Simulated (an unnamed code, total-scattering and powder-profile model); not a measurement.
**Local structure from G(r)**

The sample is crystalline Zn3Pb. G(r) = 4πr[ρ(r) − ρ₀] is calculated in real space: each pair gives a Gaussian of variance (Ui + Uj)(1 − δ₂/r² + Qbroad²r²) and weight bi bj/⟨b⟩², damped by exp(−(Qdamp r)²/2) and cut at Qmax. Settings: neutron weights, Uiso Pb 0.0067, Zn 0.01 Å², Qmax 35 Å⁻¹, Qdamp 0.01 Å⁻¹, Qbroad 0.02 Å⁻¹, δ₂ 0 Å², r up to 10.0 Å.

r (Å), G (Å⁻²) and a bar from the least value:
```
     1.00      -0.64 ##########
     1.20      -0.77 #########
     1.40      -0.90 #########
     1.60      -1.03 #########
     1.80      -1.15 #########
     2.00      -1.28 ########
     2.20      -1.41 ########
     2.40      -1.54 ########
     2.60      -1.35 ########
     2.80       2.73 ################
     3.00       5.36 ######################
     3.20       0.93 #############
     3.40       3.00 #################
     3.60      -0.68 ##########
     3.80      -2.38 ######
     4.00      -2.56 ######
     4.20      -2.69 ######
     4.40      -2.74 ######
     4.60      -0.62 ##########
     4.80       5.13 #####################
     5.00      -0.67 ##########
     5.20      -3.16 #####
     5.40      -0.69 ##########
     5.60       8.86 ############################
     5.80       5.24 #####################
     6.00      -0.83 #########
     6.20      -3.72 ####
     6.40      -4.06 ###
     6.60      -3.29 #####
     6.80      -1.47 ########
     7.00      -3.57 ####
     7.20      -1.42 ########
     7.40       7.83 ##########################
     7.60       7.47 ##########################
     7.80      -1.97 #######
     8.00      -4.52 ##
     8.20       0.80 #############
     8.40       2.43 ################
     8.60      -1.92 #######
     8.80       4.63 ####################
     9.00      -1.23 #########
     9.20      -5.60 
     9.40      -4.87 #
     9.60      -2.03 #######
     9.80      -2.15 #######
    10.00       9.68 ##############################
```

**Question.** Assign the peaks at low r and give the coordination.

| maximum (Å) | G (Å⁻²) | heaviest pairs near it |
| --- | --- | --- |
| 2.94 | 6.1 | Pb–Zn 2.942 Å, 8 per Pb on average; Zn–Zn 2.942 Å, 5.3 per Zn on average |
| 3.39 | 3.0 | Pb–Zn 3.397 Å, 6 per Pb on average; Zn–Zn 3.397 Å, 4 per Zn on average |

Weights bi bj/⟨b⟩² an atom pair: Pb–Pb 2.02, Pb–Zn 1.22, Zn–Zn 0.74.

Below the shortest distance G follows −4πρ₀r with ρ₀ = 0.0510 Å⁻³, a slope of -0.641 Å⁻³. The cut at Qmax adds ripples of period 2π/Qmax = 0.18 Å.

The structure:

Space group Fm-3m (no. 225), a = 6.7934 Å.

| site | atom | x | y | z |
| --- | --- | --- | --- | --- |
| 4a | Pb | 0 | 0 | 0 |
| 4b | Zn | 1/2 | 0 | 0 |
| 8c | Zn | 1/4 | 1/4 | 3/4 |

The structure is made up (other elements in a known structure type) and was relaxed with DFT (r2SCAN) in that symmetry; it need not be stable.

The run (unnamed code, cell relaxation, r2SCAN, Zn3Pb, 4 atoms, k-mesh 7×7×7, cutoff 500 eV) took 4.2 s on 4 threads of AMD EPYC 7R13 (Zen 3), shared host.

[Logs are printed without paths, hosts, clocks, repeated set-up lines and the standing remarks that a program may print on its own settings, such as how far it seeks lower states.]

[A formula made up here can match a known compound.]
